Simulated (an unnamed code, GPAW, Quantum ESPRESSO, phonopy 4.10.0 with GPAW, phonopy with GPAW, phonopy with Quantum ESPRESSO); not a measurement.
# NbSi3 (Pm-3m): what a setting does to phonons from forces, part 2 of 2

Wanted: convergence of finite-displacement phonons of NbSi3 (Pm-3m).

Quantum ESPRESSO 7.5; DFT LDA, scalar-relativistic, plane waves, JTH PAW pseudopotentials (first level; the others are named where they enter).

So far, highest optical zone-centre mode (no LO-TO term) (cm⁻¹): step 5 (from forces to phonons, Quantum ESPRESSO LDA (own cell)) 270; step 7 (force constants by phonopy, smearing 0.1 eV, LDA, phonopy 4.10.0 with GPAW) 271.

The structure was built from a prototype and need not be the compound's stable phase.

## 9. Forces on displaced atoms, smearing 0.02 eV

Level of this step: DFT LDA, scalar-relativistic, plane waves, GPAW PAW setups (GPAW).

File forces.py:

```python
import os
import numpy as np
from ase.io import read, write
from gpaw import GPAW, PW, FermiDirac
from glob import glob
from ase.parallel import parprint, world

def calculator(label):
    return GPAW(mode=PW(500), xc='LDA', kpts={'size': (12, 12, 12), 'gamma': True}, occupations=FermiDirac(0.02),
                convergence={'forces': 1e-4, 'density': 1e-7}, maxiter=200, txt=label + '.txt')

forces = []
for name in sorted(glob('POSCAR-*')):
    atoms = read(name, format='vasp')
    atoms.calc = calculator(name.replace('POSCAR', 'disp'))
    forces.append(atoms.get_forces())
    parprint(name, 'energy', round(atoms.get_potential_energy(), 6), 'eV  largest force', round(float(abs(forces[-1]).max()), 5), 'eV/A', flush=True)
if world.rank == 0:
    np.save('forces.npy', np.array(forces))
```

File POSCAR:

```
Nb Si
 1.0000000000000000
     3.8320753999999990    0.0000000000000000    0.0000000000000000
     0.0000000000000000    3.8320753999999990    0.0000000000000000
     0.0000000000000000    0.0000000000000000    3.8320753999999990
 Nb  Si 
   1   3
Direct
  0.0000000000000000  0.0000000000000000  0.0000000000000000
  0.0000000000000000  0.5000000000000000  0.5000000000000000
  0.5000000000000000  0.0000000000000000  0.5000000000000000
  0.5000000000000000  0.5000000000000000  0.0000000000000000
```

File displace.py:

```python
import phonopy
from phonopy.interface.calculator import read_crystal_structure, write_supercells_with_displacements

cell, info = read_crystal_structure('POSCAR', interface_mode='vasp')
ph = phonopy.Phonopy(cell, supercell_matrix=[1, 1, 1], primitive_matrix='P')
ph.generate_displacements(distance=0.02)
write_supercells_with_displacements('vasp', ph.supercell, ph.supercells_with_displacements)
ph.save('phonopy_disp.yaml')
print(len(ph.supercells_with_displacements), 'displaced supercells of', len(ph.supercell), 'atoms')
```

Started as:

```sh
$ python displace.py
$ mpirun -n 4 gpaw python forces.py
```

Log:

```text
POSCAR-001 energy -28.908921 eV  largest force 0.09174 eV/A
POSCAR-002 energy -28.909232 eV  largest force 0.07825 eV/A
```

The largest force components lie between 0.078 and 0.092 eV/Å.

## 10. From forces to phonons, smearing 0.02 eV

File phonons.py:

```python
import numpy as np
import phonopy

ph = phonopy.load('phonopy_disp.yaml', produce_fc=False, is_nac=False)
f = np.load('forces.npy')
ph.forces = f - f.mean(axis=1, keepdims=True)
ph.produce_force_constants()
ph.symmetrize_force_constants()
ph.run_qpoints([[0, 0, 0]])
print('THz', np.round(ph.qpoints.frequencies[0], 3))
ph.set_irreps([0, 0, 0], degeneracy_tolerance=0.05)
ph.show_irreps()
```

Started as:

```sh
$ python phonons.py
```

Log:

```text
THz [-2.17  -2.17  -2.17  -0.    -0.     0.     7.131  7.131  7.131  8.195
  8.195  8.195]

-------------------------------
  Irreducible representations
-------------------------------
q-point: [0. 0. 0.]
Point group: m-3m
Point group at q-point: m-3m

Original rotation matrices:

     1         2         3         4         5         6
 --------  --------  --------  --------  --------  --------
  1  0  0  -1  0  0   0 -1  0   0  1  0  -1  0  0   1  0  0
  0  1  0   0 -1  0   1  0  0  -1  0  0   0 -1  0   0  1  0
  0  0  1   0  0 -1   0  0  1   0  0 -1   0  0  1   0  0 -1

     7         8         9        10        11        12
 --------  --------  --------  --------  --------  --------
[...]
13        14        15        16        17        18
 --------  --------  --------  --------  --------  --------
[...]
37        38        39        40        41        42
[...]
43        44        45        46        47        48
[...]
Transformation matrix:

 1.000  0.000  0.000
 0.000  1.000  0.000
 0.000  0.000  1.000
[...]
C4^2       sgh       C2        sgd       C3        S6
[...]
C2        sgd       C3        S6        C4        S4
[...]
C3        S6        C2        sgd       C3        S6
[...]
C4        S4        C3        S6        C4        S4
[...]
C3        S6        C2        sgd       C3        S6
 --------  --------  --------  --------  --------  --------
[...]
C2        sgd       C3        S6        C4        S4
 --------  --------  --------  --------  --------  --------
[...]
0  0 -1   0  0  1   0  0 -1   0  0  1   0  0 -1   0  0  1
  0 -1  0   0  1  0  -1  0  0   1  0  0   0  1  0   0 -1  0

Character table:

  1 (  -2.170): T1u
    ( 3,   0.0) ( 3, 180.0) ( 1,   0.0) ( 1, 180.0) ( 1, 180.0) ( 1,   0.0)
    ( 1,   0.0) ( 1, 180.0) ( 1, 180.0) ( 1,   0.0) ( 1, 180.0) ( 1,   0.0)
    ( 1, 180.0) ( 1,   0.0) ( 1, 180.0) ( 1,   0.0) ( 0,   0.0) ( 0,   0.0)
[...]
4 (  -0.000): T1u
[...]
7 (   7.131): T2u
[...]
10 (   8.195): T1u
[...]
( 0,   0.0) ( 0,   0.0) ( 1, 180.0) ( 1,   0.0) ( 0,   0.0) ( 0,   0.0)
    ( 1, 180.0) ( 1,   0.0) ( 0,   0.0) ( 0,   0.0) ( 1,   0.0) ( 1, 180.0)
```

The highest optical mode goes from 270 cm⁻¹ in the first run to 273 cm⁻¹ in the same cell.

## 11. The two compared: Quantum ESPRESSO LDA JTH PAW 40 (own cell) and GPAW LDA 500, width 0.02 eV

Worked out from the results:

```
root-mean-square difference : 4.42 cm⁻¹
largest difference          : 6.54 cm⁻¹
```

Optical modes, paired by symmetry label. Frequencies side by side, by row:

```tsv
q (reciprocal lattice)	mode	Quantum ESPRESSO LDA JTH PAW 40 (own cell) (cm⁻¹)	GPAW LDA 500, width 0.02 eV (cm⁻¹)
0 0 0	1	-78.92	-72.38
0 0 0	2	-78.92	-72.38
0 0 0	3	-78.92	-72.38
0 0 0	7	240.3	237.8
0 0 0	8	240.3	237.8
0 0 0	9	240.3	237.8
0 0 0	10	270.2	273.4
0 0 0	11	270.2	273.4
0 0 0	12	270.2	273.4
```

The largest difference on the solved modes is 6.5 cm⁻¹, 2.4 % of the first level's highest frequency, on a mode that goes from 79i to 72i cm⁻¹.

## 12. Displaced cells, smearing 0.05 eV

forces.py: that of step 9 with these lines changed.

```diff
@@ -8,3 +8,3 @@
 def calculator(label):
-    return GPAW(mode=PW(500), xc='LDA', kpts={'size': (12, 12, 12), 'gamma': True}, occupations=FermiDirac(0.02),
+    return GPAW(mode=PW(500), xc='LDA', kpts={'size': (12, 12, 12), 'gamma': True}, occupations=FermiDirac(0.05),
                 convergence={'forces': 1e-4, 'density': 1e-7}, maxiter=200, txt=label + '.txt')
```

POSCAR is that of step 9.

displace.py is that of step 9.

Started as:

```sh
$ python displace.py
$ mpirun -n 4 gpaw python forces.py
```

Log:

```text
POSCAR-001 energy -28.908756 eV  largest force 0.09082 eV/A
POSCAR-002 energy -28.909059 eV  largest force 0.0784 eV/A
```

The largest force components lie between 0.078 and 0.091 eV/Å.

## 13. From forces to phonons, smearing 0.05 eV

phonons.py is that of step 10.

Started as:

```sh
$ python phonons.py
```

Log:

```text
THz [-2.217 -2.217 -2.217 -0.    -0.     0.     7.17   7.17   7.17   8.161
  8.161  8.161]

-------------------------------
  Irreducible representations
-------------------------------
q-point: [0. 0. 0.]
Point group: m-3m
Point group at q-point: m-3m

Original rotation matrices:

     1         2         3         4         5         6
 --------  --------  --------  --------  --------  --------
  1  0  0  -1  0  0   0 -1  0   0  1  0  -1  0  0   1  0  0
  0  1  0   0 -1  0   1  0  0  -1  0  0   0 -1  0   0  1  0
  0  0  1   0  0 -1   0  0  1   0  0 -1   0  0  1   0  0 -1

     7         8         9        10        11        12
 --------  --------  --------  --------  --------  --------
[...]
13        14        15        16        17        18
 --------  --------  --------  --------  --------  --------
[...]
37        38        39        40        41        42
[...]
43        44        45        46        47        48
[...]
Transformation matrix:

 1.000  0.000  0.000
 0.000  1.000  0.000
 0.000  0.000  1.000
[...]
C4^2       sgh       C2        sgd       C3        S6
[...]
C2        sgd       C3        S6        C4        S4
[...]
C3        S6        C2        sgd       C3        S6
[...]
C4        S4        C3        S6        C4        S4
[...]
C3        S6        C2        sgd       C3        S6
 --------  --------  --------  --------  --------  --------
[...]
C2        sgd       C3        S6        C4        S4
 --------  --------  --------  --------  --------  --------
[...]
0  0 -1   0  0  1   0  0 -1   0  0  1   0  0 -1   0  0  1
  0 -1  0   0  1  0  -1  0  0   1  0  0   0  1  0   0 -1  0

Character table:

  1 (  -2.217): T1u
    ( 3,   0.0) ( 3, 180.0) ( 1,   0.0) ( 1, 180.0) ( 1, 180.0) ( 1,   0.0)
    ( 1,   0.0) ( 1, 180.0) ( 1, 180.0) ( 1,   0.0) ( 1, 180.0) ( 1,   0.0)
    ( 1, 180.0) ( 1,   0.0) ( 1, 180.0) ( 1,   0.0) ( 0,   0.0) ( 0,   0.0)
[...]
4 (  -0.000): T1u
[...]
7 (   7.170): T2u
[...]
10 (   8.161): T1u
[...]
( 0,   0.0) ( 0,   0.0) ( 1, 180.0) ( 1,   0.0) ( 0,   0.0) ( 0,   0.0)
    ( 1, 180.0) ( 1,   0.0) ( 0,   0.0) ( 0,   0.0) ( 1,   0.0) ( 1, 180.0)
```

The highest optical mode goes from 270.2 cm⁻¹ in the first run to 272.2 cm⁻¹ in the same cell.

## 14. Side by side: Quantum ESPRESSO LDA JTH PAW 40 (own cell) and GPAW LDA 500, width 0.05 eV

Numbers from this step:

- root-mean-square difference: 3.17 cm⁻¹
- largest difference: 4.98 cm⁻¹

Optical modes, paired by symmetry label. Frequencies side by side, by row:

```tsv
q (reciprocal lattice)	mode	Quantum ESPRESSO LDA JTH PAW 40 (own cell) (cm⁻¹)	GPAW LDA 500, width 0.05 eV (cm⁻¹)
0 0 0	1	-78.92	-73.94
0 0 0	2	-78.92	-73.94
0 0 0	3	-78.92	-73.94
0 0 0	7	240.3	239.2
0 0 0	8	240.3	239.2
0 0 0	9	240.3	239.2
0 0 0	10	270.2	272.2
0 0 0	11	270.2	272.2
0 0 0	12	270.2	272.2
```

The largest difference on the solved modes is 5.0 cm⁻¹, 1.8 % of the first level's highest frequency, on a mode that goes from 79i to 74i cm⁻¹.

## 15. Forces on displaced atoms, smearing 0.2 eV

forces.py: that of step 12 with these lines changed.

```diff
@@ -8,3 +8,3 @@
 def calculator(label):
-    return GPAW(mode=PW(500), xc='LDA', kpts={'size': (12, 12, 12), 'gamma': True}, occupations=FermiDirac(0.05),
+    return GPAW(mode=PW(500), xc='LDA', kpts={'size': (12, 12, 12), 'gamma': True}, occupations=FermiDirac(0.2),
                 convergence={'forces': 1e-4, 'density': 1e-7}, maxiter=200, txt=label + '.txt')
```

POSCAR is that of step 12.

displace.py is that of step 12.

Started as:

```sh
$ python displace.py
$ mpirun -n 4 gpaw python forces.py
```

Log:

```text
POSCAR-001 energy -28.912792 eV  largest force 0.08875 eV/A
POSCAR-002 energy -28.913088 eV  largest force 0.07661 eV/A
```

The largest force components lie between 0.077 and 0.089 eV/Å.

## 16. Force constants by phonopy, smearing 0.2 eV

phonons.py is that of step 13.

Started as:

```sh
$ python phonons.py
```

Log:

```text
THz [-2.218 -2.218 -2.218 -0.    -0.     0.     7.073  7.073  7.073  8.088
  8.088  8.088]

-------------------------------
  Irreducible representations
-------------------------------
q-point: [0. 0. 0.]
Point group: m-3m
Point group at q-point: m-3m

Original rotation matrices:

     1         2         3         4         5         6
 --------  --------  --------  --------  --------  --------
  1  0  0  -1  0  0   0 -1  0   0  1  0  -1  0  0   1  0  0
  0  1  0   0 -1  0   1  0  0  -1  0  0   0 -1  0   0  1  0
  0  0  1   0  0 -1   0  0  1   0  0 -1   0  0  1   0  0 -1

     7         8         9        10        11        12
 --------  --------  --------  --------  --------  --------
[...]
13        14        15        16        17        18
 --------  --------  --------  --------  --------  --------
[...]
37        38        39        40        41        42
[...]
43        44        45        46        47        48
[...]
Transformation matrix:

 1.000  0.000  0.000
 0.000  1.000  0.000
 0.000  0.000  1.000
[...]
C4^2       sgh       C2        sgd       C3        S6
[...]
C2        sgd       C3        S6        C4        S4
[...]
C3        S6        C2        sgd       C3        S6
[...]
C4        S4        C3        S6        C4        S4
[...]
C3        S6        C2        sgd       C3        S6
 --------  --------  --------  --------  --------  --------
[...]
C2        sgd       C3        S6        C4        S4
 --------  --------  --------  --------  --------  --------
[...]
0  0 -1   0  0  1   0  0 -1   0  0  1   0  0 -1   0  0  1
  0 -1  0   0  1  0  -1  0  0   1  0  0   0  1  0   0 -1  0

Character table:

  1 (  -2.218): T1u
    ( 3,   0.0) ( 3, 180.0) ( 1,   0.0) ( 1, 180.0) ( 1, 180.0) ( 1,   0.0)
    ( 1,   0.0) ( 1, 180.0) ( 1, 180.0) ( 1,   0.0) ( 1, 180.0) ( 1,   0.0)
    ( 1, 180.0) ( 1,   0.0) ( 1, 180.0) ( 1,   0.0) ( 0,   0.0) ( 0,   0.0)
[...]
4 (  -0.000): T1u
[...]
7 (   7.073): T2u
[...]
10 (   8.088): T1u
[...]
( 0,   0.0) ( 0,   0.0) ( 1, 180.0) ( 1,   0.0) ( 0,   0.0) ( 0,   0.0)
    ( 1, 180.0) ( 1,   0.0) ( 0,   0.0) ( 0,   0.0) ( 1,   0.0) ( 1, 180.0)
```

The highest optical mode goes from 270.2 cm⁻¹ in the first run to 269.8 cm⁻¹ in the same cell.

## 17. The two compared: Quantum ESPRESSO LDA JTH PAW 40 (own cell) and GPAW LDA 500, width 0.2 eV

Numbers from this step:

* root-mean-square difference: 3.82 cm⁻¹
* largest difference: 4.93 cm⁻¹

Optical modes, paired by symmetry label. Frequencies side by side, by row:

```tsv
q (reciprocal lattice)	mode	Quantum ESPRESSO LDA JTH PAW 40 (own cell) (cm⁻¹)	GPAW LDA 500, width 0.2 eV (cm⁻¹)
0 0 0	1	-78.92	-73.99
0 0 0	2	-78.92	-73.99
0 0 0	3	-78.92	-73.99
0 0 0	7	240.3	235.9
0 0 0	8	240.3	235.9
0 0 0	9	240.3	235.9
0 0 0	10	270.2	269.8
0 0 0	11	270.2	269.8
0 0 0	12	270.2	269.8
```

The largest difference on the solved modes is 4.9 cm⁻¹, 1.8 % of the first level's highest frequency, on a mode that goes from 79i to 74i cm⁻¹.

## 18. Displaced cells, smearing 0.4 eV

forces.py: that of step 15 with these lines changed.

```diff
@@ -8,3 +8,3 @@
 def calculator(label):
-    return GPAW(mode=PW(500), xc='LDA', kpts={'size': (12, 12, 12), 'gamma': True}, occupations=FermiDirac(0.2),
+    return GPAW(mode=PW(500), xc='LDA', kpts={'size': (12, 12, 12), 'gamma': True}, occupations=FermiDirac(0.4),
                 convergence={'forces': 1e-4, 'density': 1e-7}, maxiter=200, txt=label + '.txt')
```

POSCAR is that of step 15.

displace.py is that of step 15.

Started as:

```sh
$ python displace.py
$ mpirun -n 4 gpaw python forces.py
```

Log:

```text
POSCAR-001 energy -28.949141 eV  largest force 0.09184 eV/A
POSCAR-002 energy -28.949412 eV  largest force 0.07596 eV/A
```

The largest force components lie between 0.076 and 0.092 eV/Å.

## 19. Force constants by phonopy, smearing 0.4 eV

phonons.py is that of step 16.

Started as:

```sh
$ python phonons.py
```

Log:

```text
THz [-1.892 -1.892 -1.892 -0.     0.     0.     6.943  6.943  6.943  8.187
  8.187  8.187]

-------------------------------
  Irreducible representations
-------------------------------
q-point: [0. 0. 0.]
Point group: m-3m
Point group at q-point: m-3m

Original rotation matrices:

     1         2         3         4         5         6
 --------  --------  --------  --------  --------  --------
  1  0  0  -1  0  0   0 -1  0   0  1  0  -1  0  0   1  0  0
  0  1  0   0 -1  0   1  0  0  -1  0  0   0 -1  0   0  1  0
  0  0  1   0  0 -1   0  0  1   0  0 -1   0  0  1   0  0 -1

     7         8         9        10        11        12
 --------  --------  --------  --------  --------  --------
[...]
13        14        15        16        17        18
 --------  --------  --------  --------  --------  --------
[...]
37        38        39        40        41        42
[...]
43        44        45        46        47        48
[...]
Transformation matrix:

 1.000  0.000  0.000
 0.000  1.000  0.000
 0.000  0.000  1.000
[...]
C4^2       sgh       C2        sgd       C3        S6
[...]
C2        sgd       C3        S6        C4        S4
[...]
C3        S6        C2        sgd       C3        S6
[...]
C4        S4        C3        S6        C4        S4
[...]
C3        S6        C2        sgd       C3        S6
 --------  --------  --------  --------  --------  --------
[...]
C2        sgd       C3        S6        C4        S4
 --------  --------  --------  --------  --------  --------
[...]
0  0 -1   0  0  1   0  0 -1   0  0  1   0  0 -1   0  0  1
  0 -1  0   0  1  0  -1  0  0   1  0  0   0  1  0   0 -1  0

Character table:

  1 (  -1.892): T1u
    ( 3,   0.0) ( 3, 180.0) ( 1,   0.0) ( 1, 180.0) ( 1, 180.0) ( 1,   0.0)
    ( 1,   0.0) ( 1, 180.0) ( 1, 180.0) ( 1,   0.0) ( 1, 180.0) ( 1,   0.0)
    ( 1, 180.0) ( 1,   0.0) ( 1, 180.0) ( 1,   0.0) ( 0,   0.0) ( 0,   0.0)
[...]
4 (  -0.000): T1u
[...]
7 (   6.943): T2u
[...]
10 (   8.187): T1u
[...]
( 0,   0.0) ( 0,   0.0) ( 1, 180.0) ( 1,   0.0) ( 0,   0.0) ( 0,   0.0)
    ( 1, 180.0) ( 1,   0.0) ( 0,   0.0) ( 0,   0.0) ( 1,   0.0) ( 1, 180.0)
```

The highest optical mode goes from 270.2 cm⁻¹ in the first run to 273.1 cm⁻¹ in the same cell.

## 20. The two compared: Quantum ESPRESSO LDA JTH PAW 40 (own cell) and GPAW LDA 500, width 0.4 eV

Worked out from the results:

```
root-mean-square difference : 10.54 cm⁻¹
largest difference          : 15.79 cm⁻¹
```

Optical modes, paired by symmetry label. Frequencies side by side, by row:

```tsv
q (reciprocal lattice)	mode	Quantum ESPRESSO LDA JTH PAW 40 (own cell) (cm⁻¹)	GPAW LDA 500, width 0.4 eV (cm⁻¹)
0 0 0	1	-78.92	-63.13
0 0 0	2	-78.92	-63.13
0 0 0	3	-78.92	-63.13
0 0 0	7	240.3	231.6
0 0 0	8	240.3	231.6
0 0 0	9	240.3	231.6
0 0 0	10	270.2	273.1
0 0 0	11	270.2	273.1
0 0 0	12	270.2	273.1
```

The largest difference on the solved modes is 15.8 cm⁻¹, 5.8 % of the first level's highest frequency, on a mode that goes from 79i to 63i cm⁻¹.

## 21. All levels side by side

Results are set side by side.

Optical modes at the zone centre, no LO-TO term. Levels:

```tsv
level	volume (Å³/atom)	highest (cm⁻¹)	median (cm⁻¹)	lowest optical (cm⁻¹)	imaginary modes
Quantum ESPRESSO LDA JTH PAW 40 (own cell)	14.07	270.2	240.3	-78.9	3
GPAW LDA 500, width 0.1 eV	14.07	271.1	238.8	-76	3
GPAW LDA 500, width 0.02 eV	14.07	273.4	237.8	-72.4	3
GPAW LDA 500, width 0.05 eV	14.07	272.2	239.2	-73.9	3
GPAW LDA 500, width 0.2 eV	14.07	269.8	235.9	-74	3
GPAW LDA 500, width 0.4 eV	14.07	273.1	231.6	-63.1	3
```

The highest mode spans 269.8 to 273.4 cm⁻¹ over the rows.

## 22. What came out

```
space group after relaxation                                                : Pm-3m
highest and lowest optical mode, Quantum ESPRESSO LDA JTH PAW 40 (own cell) : 270 and -79 cm⁻¹
highest and lowest optical mode, GPAW LDA 500, width 0.1 eV                 : 271 and -76 cm⁻¹
highest and lowest optical mode, GPAW LDA 500, width 0.02 eV                : 273 and -72 cm⁻¹
highest and lowest optical mode, GPAW LDA 500, width 0.05 eV                : 272 and -74 cm⁻¹
highest and lowest optical mode, GPAW LDA 500, width 0.2 eV                 : 270 and -74 cm⁻¹
highest and lowest optical mode, GPAW LDA 500, width 0.4 eV                 : 273 and -63 cm⁻¹
highest optical zone-centre mode (no LO-TO term) (first level)              : 270.2 cm⁻¹
```

In words: Beside width 0.1 eV, width 0.05 eV and width 0.2 eV hold all modes within the tolerance of 3 cm⁻¹, while width 0.4 eV moves one by 12.9 cm⁻¹. Against the plane-wave reference width 0.1 eV misses by 0.73 % of its highest frequency (root mean square), an offset that the series doesn't resolve (program, basis, potentials). With Quantum ESPRESSO LDA the optical modes of NbSi3 at the zone centre run from 79i to 270 cm⁻¹, so the structure is a saddle point at this level. Every level has imaginary modes at the zone centre, so this structure is a saddle point. All members share one cell. These are harmonic frequencies at zero temperature: anharmonic shifts and linewidths and thermal expansion are left out. In a metal the frequencies hang on the k mesh and the smearing, most of all near Kohn anomalies. The runs are without spin polarisation, although the cell has an odd electron count or an open d or f shell, so a magnetic state was not tested. The unnamed code's run uses PAW files made for PBE under another functional. The structure is a hypothetical one, built on a prototype.

[Host names and launcher messages were left out of these logs when they were recorded.]

[Logs are printed without paths, hosts, clocks, repeated set-up lines and the standing remarks that a program may print on its own settings, such as how far it seeks lower states.]

[Hosts, paths, dates, database ids (printed as entryN), source tags and the programs' standing remarks are cut or masked in the printed files.]
